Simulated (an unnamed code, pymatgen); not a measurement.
# Indexing a powder pattern

The list is the powder pattern of one crystalline phase, taken with Co Kα (mean) X-rays, λ = 1.79026 Å. Its formula is ZnCdMgC2.

The pattern is calculated, not measured: kinematic powder X-ray diffraction, neutral independent atoms without anomalous dispersion, Lorentz-polarisation factor of an unpolarised beam without monochromator (pymatgen; no thermal factor). In this Laue class inequivalent planes fall at the same angle; a line is named by one strong member, which may differ between radiations. Listed are lines of intensity 1 or more between 0° and 115°.

| 2θ (°) | I |
| --- | --- |
| 18.626 | 35.0 |
| 34.782 | 22.9 |
| 37.769 | 4.2 |
| 39.740 | 100.0 |
| 52.279 | 62.9 |
| 58.089 | 12.4 |
| 62.355 | 35.9 |
| 65.694 | 7.4 |
| 69.517 | 6.7 |
| 73.422 | 2.4 |
| 75.257 | 2.8 |
| 76.530 | 15.3 |
| 85.652 | 15.3 |
| 90.425 | 22.5 |
| 90.957 | 9.7 |
| 100.724 | 3.1 |
| 104.519 | 2.6 |
| 107.642 | 17.8 |
| 111.966 | 4.0 |

**Task.** Index the lines, give the cell and say what the absences tell of the space group.

A cell with hexagonal axes accounts for every line: 1/d² = 4(h² + hk + k²)/(3a²) + l²/c². Least squares over the listed lines gives 4/(3a²) = 0.111494 and 1/c² = 0.032685 Å⁻².

| 2θ (°) | 1/d² obs | hkl | 1/d² calc |
| --- | --- | --- | --- |
| 18.626 | 0.03268 | 001 | 0.03268 |
| 34.782 | 0.11149 | 100 | 0.11149 |
| 37.769 | 0.13074 | 002 | 0.13074 |
| 39.740 | 0.14418 | 101 | 0.14418 |
| 52.279 | 0.24223 | 012 | 0.24223 |
| 58.089 | 0.29416 | 003 | 0.29416 |
| 62.355 | 0.33448 | 110 | 0.33448 |
| 65.694 | 0.36717 | 111 | 0.36717 |
| 69.517 | 0.40566 | 013 | 0.40566 |
| 73.422 | 0.44597 | 200 | 0.44598 |
| 75.257 | 0.46522 | 112 | 0.46522 |
| 76.530 | 0.47866 | 021 | 0.47866 |
| 85.652 | 0.57671 | 202 | 0.57671 |
| 90.425 | 0.62865 | 113 | 0.62864 |
| 90.957 | 0.63444 | 104 | 0.63445 |
| 100.724 | 0.74014 | 203 | 0.74014 |
| 104.519 | 0.78046 | 210 | 0.78046 |
| 107.642 | 0.81314 | 211 | 0.81314 |
| 111.966 | 0.85744 | 114 | 0.85743 |

Cell: a = 3.4582 Å, c = 5.5313 Å; volume 57.3 Å³.

In the true structure no condition holds for general hkl: the lattice is primitive. The space group sets no further condition on zones or rows. Absences alone leave P3, P-3, P312, P321, P3m1, P31m, P-31m, P-3m1, P6, P-6, P6/m, P622, P6mm, P-6m2, P-62m and P6/mmm; intensities must choose among them.

In the model, 1 formula unit of ZnCdMgC2 fills the cell, 11.5 Å³ a site, density 6.56 g/cm³.

Structure used (ZnCdMgC2, P-3m1 (no. 164)):

| site | atom | x | y | z | occupancy |
| --- | --- | --- | --- | --- | --- |
| 2d | Zn/Cd | 1/3 | 2/3 | 0.6551 | 0.5/0.5 |
| 1a | Mg | 0 | 0 | 0 | 1 |
| 2d | C | 1/3 | 2/3 | 0.2562 | 1 |

The structure is made up (other elements in a known structure type) and was relaxed with DFT (PBEsol) in that symmetry; it need not be stable. For this simulation it was changed by hand, without relaxation: Cd replaces 0.5 of the Zn.

What the underlying runs cost (MgZn2C2), all on 4 threads of Arm Neoverse V2, shared host:

| program | run | level | atoms | k-mesh | cutoff | wall time |
| --- | --- | --- | --- | --- | --- | --- |
| pymatgen | X-ray powder pattern | – | – | – | – | 1.1 s |
| unnamed code | cell relaxation | PBEsol | 5 | 9×9×5 | 420 eV | 11 s |

[A formula made up here can match a known compound.]
